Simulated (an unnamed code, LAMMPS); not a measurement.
# Charge trapping in a frame of amorphous polyethylene with carbon dioxide (capped chains of 6 units) from 360 K (106 atoms), part 3 of 4

Aim: add and remove one electron in a frame of amorphous polyethylene with carbon dioxide (capped chains of 6 units) from 360 K (106 atoms), with atoms held and relaxed, and read trapping energy and localisation.

unnamed code; Kohn-Sham DFT, r2SCAN+D3(BJ), PAW (set soft_2), plane waves.

The cell: 34 C, 60 H and 12 O. The network of contacts between molecules at the start is that of the classical potential that made the cell. Sampling is at Γ alone, for a cell whose shortest periodic width is 11 Å.

So far. Step 3 (Relaxation): The relaxation was stopped at its limit after 55 steps, 27.0 eV below its start, with a largest force component of 0.27 eV/Å. Step 5 (An extra electron, atoms held): An extra electron, atoms held: the energy stands 3.19 eV above that of the reference, with a moment of 1.00 μB.

**6. An extra electron, atoms relaxed**

The atoms now respond to the charge; the energy gained comes from screening by the atoms, from trapping if the charge localises, and from any strain left in the reference.

input.yaml reads:

```yaml
crystal:
  lattice:
    - [10.67136, 0.0, 0.0]
    - [0.0, 10.67136, 0.0]
    - [0.0, 0.0, 10.67136]
  atoms:
    [... the 106 atom lines of step 4 ...]
total_charge: -1
kpoints:
  mp_grid: { grid: [1, 1, 1] }
hamiltonian:
  xc: r2scan
  dispersion: d3bj
scf:
  occupations: { method: fermi_dirac, width: 0.01 }
  lower_state_search: "off"
output:
  forces: true
magnetization:
  spin_polarized: true
  initial_magnetization: 1
relax:
  f_tol: 0.05
  max_steps: 90
```

Run with:

```
$ dft run input.yaml --threads 4 --pin off --max-ram 8192MiB --backend cpu --events-out ev --progress --plain --runs-dir out
```

Numbers of over 12 decimals in the logs are rounded to 6 here.

The log of the run:

```text
Warning: the engine holds no damping parameters fitted to this dispersion correction and functional, so the run takes those fitted to r2scan beside the three-body term, which d3bj leaves out (hamiltonian.dispersion, under Limitations)
[...]
Pseudopotentials: kind: paw
Pseudopotential: C, paw, valence charge 4, recommended cutoff 500 eV (meta_gga), C.paw
Pseudopotential: H, paw, valence charge 1, recommended cutoff 500 eV (meta_gga), H.paw
Pseudopotential: O, paw, valence charge 6, recommended cutoff 500 eV (meta_gga), O.paw
[...]
Crystal: 106 atoms, lattice volume = 1215.232 Å³
Basis set: ecut = 500 eV, 31031 PW (Γ), exchange–correlation on 320×320×320 points (64 copies of the dense FFT grid, shifted against one another)
Bands: 241, of which v1, the nominal top of the filled ones, is band 135 counted from 1 (134 counted from 0)
Symmetry: 1 space group operations
Space group: P1 (ITA 1), of the structure as read, at distance tolerance 1.1e-4 Å
Magnetic group: BNS 1.1 (UNI 1), of the structure as read, at distance tolerance 1.1e-4 Å
k-points: 1
[...]
Starting moments: Σ|m| = 1 μB on 106 of 106 sites
Initial wavefunctions: pseudopotential atomic-orbital guess
[...]
SCF iter   1: F=-16285.324910 eV  HF=-16402.939696 eV  |F-HF|=1.18e2  |Δ(HF+E_count)|=         —  Δρ=5.20e-2 (↑5.14e-2 ↓5.20e-2)  dr2=1.74e2  dr2_τ=4.67e0  dr2_m=5.07e-3  M=0.518 μB ∫|m|=0.537 μB  β_m=0.30  ethr=3.10e-3  ⟨swp⟩=5.0  Hψ=2049  notcnv=0  defer=156
preconditioner: auto → Resta (q_TF=auto, 2.122 Å⁻¹)  ε∞=2.1  [insulator: Δε(μ)=0.023 eV  Ē_g=14.268 eV  σ=0.010 eV  W_gap=0.52  n_scr=178 (ndim 8)  ℏωp=14.6 eV  f_vac=0.135  D(μ)=36.58/eV (n_scr^D=250)  ε∞_Penn≈2.1]
spin=Collinear: Resta preconditioning applied to the charge; magnetization (m = ρ↑ − ρ↓) channel mixes plain (no charge-response kernel on spin).
SCF iter   2: F=-16324.889869 eV  HF=-16363.385315 eV  |F-HF|=3.85e1  |Δ(HF+E_count)|=    3.96e1  Δρ=3.32e-2 (↑3.28e-2 ↓3.32e-2)  dr2=6.46e1  dr2_τ=4.25e-1  dr2_m=3.07e-3  M=0.853 μB ∫|m|=0.874 μB  β_m=0.30  ethr=3.10e-3  ⟨swp⟩=3.0  Hψ=830  notcnv=0  defer=202  κ⁻¹=1.0e0(r=1)
SCF iter   3: F=-16343.432724 eV  HF=-16345.013497 eV  |F-HF|=1.58e0  |Δ(HF+E_count)|=    1.84e1  Δρ=1.32e-2 (↑1.31e-2 ↓1.32e-2)  dr2=5.73e0  dr2_τ=1.94e-1  dr2_m=3.24e-3  M=0.968 μB ∫|m|=1.083 μB  β_m=0.30  ethr=3.10e-3  ⟨swp⟩=3.0  Hψ=834  notcnv=0  defer=200  κ⁻¹=1.1e-2(r=2)
[...]
SCF iter   7: F=-16343.947982 eV  HF=-16343.941704 eV  |F-HF|=6.28e-3  |Δ(HF+E_count)|=   1.85e-2  Δρ=3.58e-4 (↑3.58e-4 ↓3.11e-4)  dr2=2.12e-3  dr2_τ=5.88e-5  dr2_m=5.54e-4  M=0.999 μB ∫|m|=1.046 μB  β_m=1.20  ethr=1.02e-5  ⟨swp⟩=5.5  Hψ=769  notcnv=0  defer=201
Mixer restart at iter 7: flushing history
[...]
[... from here on, the SCF cycles and remarks between the steps are left out, and one step in 5 is shown ...]
relax step   2: F+E_penalty+E_count = -16343.97194288 eV  Δ(F+E_penalty+E_count) = -2.273e-2 eV  max|allowed force component| = 1.419e-1 eV/Å  Δτ_max = 0.1413 Å  (11 SCF iters, dr2 threshold 5.07e-6 eV, accepted)
relax step   5: F+E_penalty+E_count = -16344.01977619 eV  Δ(F+E_penalty+E_count) = -2.300e-2 eV  max|allowed force component| = 5.560e-1 eV/Å  Δτ_max = 0.1956 Å  (9 SCF iters, dr2 threshold 9.32e-5 eV, accepted)
relax step  10: F+E_penalty+E_count = -16344.28177065 eV  Δ(F+E_penalty+E_count) = -1.310e-1 eV  max|allowed force component| = 1.332e0 eV/Å  Δτ_max = 0.1927 Å  (10 SCF iters, dr2 threshold 1.00e-4 eV, accepted)
relax step  15: F+E_penalty+E_count = -16344.68640801 eV  Δ(F+E_penalty+E_count) = -2.049e-2 eV  max|allowed force component| = 1.550e-1 eV/Å  Δτ_max = 0.0475 Å  (12 SCF iters, accepted)
relax step  20: F+E_penalty+E_count = -16344.73229026 eV  Δ(F+E_penalty+E_count) = -7.364e-3 eV  max|allowed force component| = 1.746e-1 eV/Å  Δτ_max = 0.1943 Å  (8 SCF iters, dr2 threshold 1.36e-5 eV, accepted)
relax step  25: F+E_penalty+E_count = -16344.76684914 eV  Δ(F+E_penalty+E_count) = -7.193e-3 eV  max|allowed force component| = 4.428e-1 eV/Å  Δτ_max = 0.1380 Å  (8 SCF iters, dr2 threshold 1.00e-4 eV, accepted)
relax step  30: F+E_penalty+E_count = -16344.80151392 eV  Δ(F+E_penalty+E_count) = -1.005e-3 eV  max|allowed force component| = 4.234e-1 eV/Å  Δτ_max = 0.1099 Å  (8 SCF iters, dr2 threshold 1.00e-4 eV, accepted)
relax step  31: F+E_penalty+E_count = -16344.80713660 eV  Δ(F+E_penalty+E_count) = -5.623e-3 eV  max|allowed force component| = 2.939e-1 eV/Å  Δτ_max = 0.0478 Å  (6 SCF iters, dr2 threshold 1.00e-4 eV, accepted)
[...]
spin=Collinear: Resta preconditioning applied to the charge; magnetization (m = ρ↑ − ρ↓) channel mixes plain (no charge-response kernel on spin).
[...]
Step cancelled. What follows is not a result of the run: it is the report of the last solve that finished, which converged after 6 SCF iterations.
Magnetization: 1.0000 μB (135.0000 up, 134.0000 down)
Absolute magnetization: 1.0755 μB (∫|ρ↑−ρ↓|, with the PAW one-centre terms)
Spin contamination: 0.0047 ħ² per cell (⟨S²⟩ above its minimum at these occupations)
Per-site moments (μB) at R_I (Å): [(4.018845014873865e-5, 0.449861), (1.8333835847605785e-5, 0.450894), (6.43424080716984e-5, 0.451790), (0.000274471, 0.451739), (0.000301815, 0.451986), [...]
Free energy (F): -16344.807137 eV
Harris-Foulkes:  -16344.807123 eV  (|F-HF|=1.37e-5)
Internal energy: -16344.807137 eV  (E = F + TS)
E sigma→0 (E₀):  -16344.807137 eV
Fermi energy:    2.396575 eV
--- Per-component energies (eV) ---
[...]
Σ components = -16344.807137   (vs F -16344.807137, Δ=0.00e0)
--- Forces (eV/Å), atoms counted from 1 ---
  atom   1  C     -0.00061078     0.00100234     0.00352182
  atom   2  C     -0.00147766    -0.00162963    -0.00150014
  atom   3  C      0.00150344     0.00177432    -0.00111594
  atom   4  C     -0.00269579    -0.00051406    -0.00250431
[...]
atom 106  O     -0.17872343     0.29391794    -0.13279885
  max |Σ_I F_I| component: 3.08e-3 eV/Å
End of that report.
Error: SIGTERM received: cancelled by the caller after 2 completed SCF iterations
```

Elapsed: 22 min, on 4 threads of AMD EPYC 7R13 (Zen 3), shared host; peak memory 3.9 GiB.

The relaxation was stopped at its limit after 31 steps, 0.858 eV below its start, with a largest force component of 0.29 eV/Å.

An extra electron, atoms relaxed: the energy stands 2.33 eV above that of the reference.

**7. An extra electron, levels at the relaxed geometry**

A single point at the new geometry gives levels and spin density.

input.yaml reads:

```yaml
crystal:
  lattice:
    - [10.67136, 0.0, 0.0]
    - [0.0, 10.67136, 0.0]
    - [0.0, 0.0, 10.67136]
  atoms:
    - { symbol: C, position: [0.865, 0.12828, 0.45184] }
    - { symbol: C, position: [0.79467, 0.17581, 0.33709] }
    - { symbol: C, position: [0.72203, 0.29596, 0.36317] }
    - { symbol: C, position: [0.66059, 0.35326, 0.24774] }
    - { symbol: C, position: [0.60085, 0.48024, 0.27473] }
    - { symbol: C, position: [0.53709, 0.53867, 0.16116] }
    [... 94 atom lines left out ...]
    - { symbol: O, position: [0.69876, 0.29365, 0.69991] }
    - { symbol: C, position: [0.75487, 0.38226, 0.67009] }
    - { symbol: O, position: [0.81037, 0.47057, 0.63998] }
    - { symbol: O, position: [0.81906, 0.70081, 0.10359] }
    - { symbol: C, position: [0.8472, 0.60537, 0.04496] }
    - { symbol: O, position: [0.9046, 0.50714, 0.06781] }
total_charge: -1
kpoints:
  mp_grid: { grid: [1, 1, 1] }
hamiltonian:
  xc: r2scan
  dispersion: d3bj
scf:
  occupations: { method: fermi_dirac, width: 0.01 }
  lower_state_search: "off"
output:
  forces: true
  stress: true
  populations: true
  dos:
    method: { smearing: { sigma: 0.1 } }
    de: 0.1
    projected: { site_lists: { C: [C], H: [H], O: [O] } }
  eigenvalues: true
  write_density: true
  write_potential: true
  volumetric_format: npy
magnetization:
  spin_polarized: true
  initial_magnetization: 1
```

The log of the run:

```text
[...]
Crystal: 106 atoms, lattice volume = 1215.232 Å³
Basis set: ecut = 500 eV, 31031 PW (Γ), exchange–correlation on 320×320×320 points (64 copies of the dense FFT grid, shifted against one another)
Bands: 241, of which v1, the nominal top of the filled ones, is band 135 counted from 1 (134 counted from 0)
Symmetry: 1 space group operations
[...]
k-points: 1
[... 9 lines on functional and potentials left out ...]
Starting moments: Σ|m| = 1 μB on 106 of 106 sites
[...]
SCF iter   1: F=-16296.071154 eV  HF=-16392.925839 eV  |F-HF|=9.69e1  |Δ(HF+E_count)|=         —  Δρ=5.11e-2 (↑5.07e-2 ↓5.11e-2)  dr2=1.53e2  dr2_τ=4.56e0  dr2_m=2.83e-1  M=1.000 μB ∫|m|=1.036 μB  β_m=1.00  ethr=3.10e-3  ⟨swp⟩=6.0  Hψ=2290  notcnv=0  defer=22
[...]
SCF iter   2: F=-16329.607645 eV  HF=-16359.628683 eV  |F-HF|=3.00e1  |Δ(HF+E_count)|=         —  Δρ=3.25e-2 (↑3.25e-2 ↓3.25e-2)  dr2=5.66e1  dr2_τ=4.06e-1  dr2_m=2.36e-2  M=1.000 μB ∫|m|=1.065 μB  β_m=0.30  ethr=3.10e-3  ⟨swp⟩=3.0  Hψ=837  notcnv=0  defer=200
[...]
SCF iter   9: F=-16344.806349 eV  HF=-16344.805298 eV  |F-HF|=1.05e-3  |Δ(HF+E_count)|=   2.09e-3  Δρ=2.07e-4 (↑1.99e-4 ↓2.07e-4)  dr2=6.44e-4  dr2_τ=1.39e-5  dr2_m=3.66e-4  M=1.000 μB ∫|m|=1.069 μB  β_m=1.20  ethr=4.41e-7  ⟨swp⟩=5.5  Hψ=731  notcnv=0  defer=198
[...]
SCF iter  11: F=-16344.806990 eV  HF=-16344.806791 eV  |F-HF|=1.99e-4  |Δ(HF+E_count)|=   2.34e-4  Δρ=4.07e-5 (↑4.07e-5 ↓3.48e-5)  dr2=8.52e-5  dr2_τ=9.45e-7  dr2_m=5.99e-7  M=1.000 μB ∫|m|=1.073 μB  β_m=1.20  ethr=1.04e-7  ⟨swp⟩=3.0  Hψ=589  notcnv=0  defer=198  κ⁻¹=1.8e-1(r=2)
[...]
SCF iter  16: F=-16344.807156 eV  HF=-16344.807156 eV  |F-HF|=2.87e-7  |Δ(HF+E_count)|=   7.31e-7  Δρ=1.42e-6 (↑1.28e-6 ↓1.42e-6)  dr2=6.46e-8  dr2_τ=6.72e-10  dr2_m=1.35e-9  M=1.000 μB ∫|m|=1.073 μB  β_m=1.20  ethr=3.72e-11  ⟨swp⟩=21.5  Hψ=4789  notcnv=0  κ⁻¹=3.0e-5(r=7)
SCF iter  17: F=-16344.807156 eV  HF=-16344.807156 eV  |F-HF|=2.76e-8  |Δ(HF+E_count)|=   2.87e-7  Δρ=3.62e-7 (↑3.62e-7 ↓3.61e-7)  dr2=7.67e-9  dr2_τ=7.45e-11  dr2_m=1.70e-10  M=1.000 μB ∫|m|=1.073 μB  ethr=2.40e-11  ⟨swp⟩=7.0  Hψ=2691  notcnv=0
SCF 1 converged in 17 iterations: F = -16344.807156 eV  dr2 = 7.67e-9
[...]
SCF converged after 17 iterations
Magnetization: 1.0000 μB (135.0000 up, 134.0000 down)
Absolute magnetization: 1.0754 μB (∫|ρ↑−ρ↓|, with the PAW one-centre terms)
[...]
Per-site moments (μB) at R_I (Å): [(3.977852301538929e-5, 0.449846), (1.8577052926012753e-5, 0.450901), (6.419473570434306e-5, 0.451766), (0.000274792, 0.451750), (0.000302638, 0.451992), [...]
Free energy (F): -16344.807156 eV
[...]
Internal energy: -16344.807156 eV  (E = F + TS)
E sigma→0 (E₀):  -16344.807156 eV
Fermi energy:    2.396095 eV
[...]
Σ components = -16344.807156   (vs F -16344.807156, Δ=0.00e0)
--- Forces (eV/Å), atoms counted from 1 ---
  atom   1  C     -0.00276452     0.00093718     0.00610828
  atom   2  C     -0.00291569    -0.00021576    -0.00185760
  atom   3  C      0.00041878    -0.00054855    -0.00328751
  atom   4  C     -0.00329825    -0.00282914    -0.00143040
[...]
atom 106  O     -0.17973585     0.29325415    -0.13194145
  max |Σ_I F_I| component: 2.73e-4 eV/Å
--- Stress (GPa, compression-positive) ---
       -0.568832       0.078450      -0.006961
        0.078449      -0.731102       0.042073
       -0.006961       0.042073      -0.601063
  P = ⅓ Tr σ = -0.6337 GPa (-6.337 kbar)
--- Band table (eV) ---
[...]
--- Löwdin populations: 106 sites ---
  site symbol       q [e]    m [muB]
     0      C      4.4534     0.0003
     1      C      4.2516     0.0001
     2      C      4.2618     0.0003
[...]
105      O      6.4969     0.1413
  spilling = 0.013357 (of n_electrons = 269.000000)
```

Elapsed: 96 s, on 4 threads; peak memory 3.9 GiB; 6.2 min of CPU time.

An extra electron, levels at the relaxed geometry: the energy stands 2.33 eV above that of the reference, with a moment of 1.00 μB.

A closer look about C105, which holds the most spin: 14 atoms, nearest first, numbered in the order of the input, with positions taken from that point.

| atom | x | y | z | distance (Å) | Löwdin charge (e) | moment (μB) | Fx | Fy | Fz (eV/Å) |
| --- | --- | --- | --- | --- | --- | --- | --- | --- | --- |
| C105 | 0.00 | 0.00 | 0.00 | 0.00 | 0.40 | 0.13 | 0.167 | -0.147 | 0.267 |
| O104 | -0.30 | 1.02 | 0.63 | 1.23 | -0.49 | 0.09 | 0.034 | -0.147 | -0.142 |
| O106 | 0.61 | -1.05 | 0.24 | 1.24 | -0.50 | 0.10 | -0.180 | 0.293 | -0.132 |
| H27 | -2.61 | -0.75 | 0.40 | 2.74 | 0.16 | 0.00 | -0.004 | 0.003 | 0.004 |
| H23 | -1.23 | -2.56 | 1.39 | 3.16 | 0.18 | 0.00 | -0.009 | -0.001 | 0.006 |
| H73 | 0.58 | -2.76 | -1.68 | 3.29 | 0.18 | 0.00 | 0.009 | -0.009 | -0.002 |
| H24 | -1.84 | -0.65 | 2.80 | 3.41 | 0.17 | 0.00 | -0.001 | -0.001 | -0.002 |
| H68 | 2.06 | -0.98 | -2.59 | 3.45 | 0.18 | 0.00 | 0.007 | -0.009 | -0.002 |
| C90 | 2.47 | -1.40 | 2.08 | 3.52 | 0.80 | 0.00 | 0.040 | -0.024 | 0.058 |
| H28 | -2.82 | 1.32 | 1.67 | 3.53 | 0.18 | 0.00 | -0.008 | -0.007 | -0.005 |
| C93 | 0.15 | 1.58 | 3.17 | 3.55 | 0.80 | 0.00 | -0.053 | 0.001 | -0.046 |
| O92 | 1.14 | 0.97 | 3.26 | 3.59 | -0.30 | 0.01 | -0.029 | 0.030 | 0.007 |
| C6 | -3.31 | -0.71 | 1.24 | 3.60 | -0.26 | 0.00 | -0.004 | 0.006 | 0.002 |
| O89 | 3.25 | -0.74 | 1.53 | 3.67 | -0.30 | 0.00 | -0.089 | -0.052 | 0.013 |

The distance from C105 to O106 changes most, from 1.16 Å in the neutral cell to 1.24 Å.

The levels nearest the highest filled one (over half full), pooled over k-points and spins:

| level less the highest filled one (eV) | occupation |
| --- | --- |
| -3.38 | 1 |
| -3.25 | 1 |
| -2.86 | 1 |
| 0 | 1 |
| 1.49 | 0 |
| 1.75 | 0 |
| 2.08 | 0 |
| 2.08 | 0 |

Spin density in the ab plane at fractional z = 0.061, with atoms of C and H and O within 0.2 Å of it.

Ten even steps from '0' (0.00 e/Å³) to '9' (0.29 e/Å³), each cell a mean:
```
000000000000000000000000000000
000000000000000000000000000000
000000000000000000000000000000
000000000000000000000000000000
000000000000000000000000000000
000000000000000000000000100000
000000000000000000000002730000
000000000000000000000001630000
000000000000000000000000010000
000000000000000000000001232000
000000000000000000000001103200
000000000000000000000000009900
000000000000000000000000001100
000000000000000000000000000000
000000000000000000000000000000
000000000000000000000000000000
000000000000000000000000000000
000000000000000000000000000000
000000000000000000000000000000
000000000000000000000000000000
000000000000000000000000000000
000000000000000000000000000000
000000000000000000000000000000
000000000000000000000000000000
```
Columns run along a (10.7 Å), rows up along b (10.7 Å). Atoms in or near the plane, at fractional coordinates: C at (0.43, 0.73), C at (0.42, 0.87), H at (0.34, 0.69), H at (0.51, 0.92), H at (0.25, 0.07), H at (0.97, 0.23), H at (0.82, 0.05), C at (0.85, 0.61), O at (0.90, 0.51).

**8. Neutral at the geometry of the electron**

The neutral cell at the new geometry gives the energy of that geometry without the charge.

input.yaml reads:

```yaml
crystal:
  lattice:
    - [10.67136, 0.0, 0.0]
    - [0.0, 10.67136, 0.0]
    - [0.0, 0.0, 10.67136]
  atoms:
    [... the 106 atom lines of step 7 ...]
kpoints:
  mp_grid: { grid: [1, 1, 1] }
hamiltonian:
  xc: r2scan
  dispersion: d3bj
scf:
  occupations: { method: gaussian, width: 0.05 }
output:
  forces: true
  stress: true
  populations: true
  dos:
    method: { smearing: { sigma: 0.1 } }
    de: 0.1
    projected: { site_lists: { C: [C], H: [H], O: [O] } }
  eigenvalues: true
```

The log of the run:

```text
[...]
Crystal: 106 atoms, lattice volume = 1215.232 Å³
Basis set: ecut = 500 eV, 31031 PW (Γ), exchange–correlation on 320×320×320 points (64 copies of the dense FFT grid, shifted against one another)
Bands: 240, of which v1, the nominal top of the filled ones, is band 134 counted from 1 (133 counted from 0)
Symmetry: 1 space group operations
[...]
k-points: 1
[...]
SCF iter   1: F=—  HF=-16347.320842 eV  |F-HF|=—  |Δ(HF+E_count)|=         —  Δρ=9.79e-3  dr2=2.09e0  dr2_τ=9.03e0  ethr=1.77e-3  ⟨swp⟩=5.0  Hψ=1099  notcnv=0  defer=70
[...]
SCF iter  12: F=-16345.199552 eV  HF=-16345.199552 eV  |F-HF|=3.06e-8  |Δ(HF+E_count)|=   3.53e-7  Δρ=7.73e-7  dr2=9.17e-9  dr2_τ=9.60e-10  ethr=3.73e-11  ⟨swp⟩=5.0  Hψ=855  notcnv=0
SCF 1 converged in 12 iterations: F = -16345.199552 eV  dr2 = 9.17e-9
[...]
SCF converged after 12 iterations
Free energy (F): -16345.199552 eV
[...]
Internal energy: -16345.199552 eV  (E = F + TS)
E sigma→0 (E₀):  -16345.199552 eV
Fermi energy:    -1.865630 eV
[...]
--- Forces (eV/Å), atoms counted from 1 ---
  atom   1  C     -0.01774107     0.01987123     0.01213359
  atom   2  C     -0.00750826    -0.01173992     0.00977067
  atom   3  C      0.01228223    -0.02723551     0.01016397
  atom   4  C     -0.09011751    -0.01689624     0.09866725
  atom   5  C     -0.03008772    -0.05562662    -0.04515412
  atom   6  C     -0.10300470     0.05091873     0.22470212
  atom   7  C     -0.04318072    -0.03685892    -0.07572989
  atom   8  C      0.01136904     0.05283546     0.02453276
  atom   9  C     -0.03342305     0.01532401    -0.01158489
  atom  10  C      0.03565661     0.00682869     0.01691747
  atom  11  C     -0.00786282     0.01844688    -0.01052580
  atom  12  C      0.03798636    -0.03597323     0.02758454
  atom  13  C     -0.02403546    -0.00598417    -0.00140948
  atom  14  C      0.00072619    -0.02109116     0.00800353
[...]
atom 105  C      2.96091890    -0.40725495     8.08443928
  atom 106  O     -2.79609396     2.92810275    -3.66389271
  max |Σ_I F_I| component: 3.81e-5 eV/Å
--- Stress (GPa, compression-positive) ---
       -0.457814       0.382941      -0.063065
        0.382940      -1.055014      -0.033724
       -0.063065      -0.033724      -0.645822
  P = ⅓ Tr σ = -0.7195 GPa (-7.195 kbar)
--- Band table (eV) ---
[...]
--- Löwdin populations: 106 sites ---
  site symbol       q [e]
     0      C      4.4498
     1      C      4.2486
     2      C      4.2590
[...]
105      O      6.2574
  spilling = 0.013075 (of n_electrons = 268.000000)
```

The job ended after 32 s (4 threads; peak memory 2.9 GiB).

Neutral at the geometry of the electron: the energy stands 1.94 eV above that of the reference.

[end of part 3 of 4]

[Logs are printed without paths, hosts, clocks, repeated set-up lines and the standing remarks that a program may print on its own settings, such as how far it seeks lower states.]

[Hosts, paths, dates, database ids (printed as entryN), source tags and the programs' standing remarks are cut or masked in the printed files.]
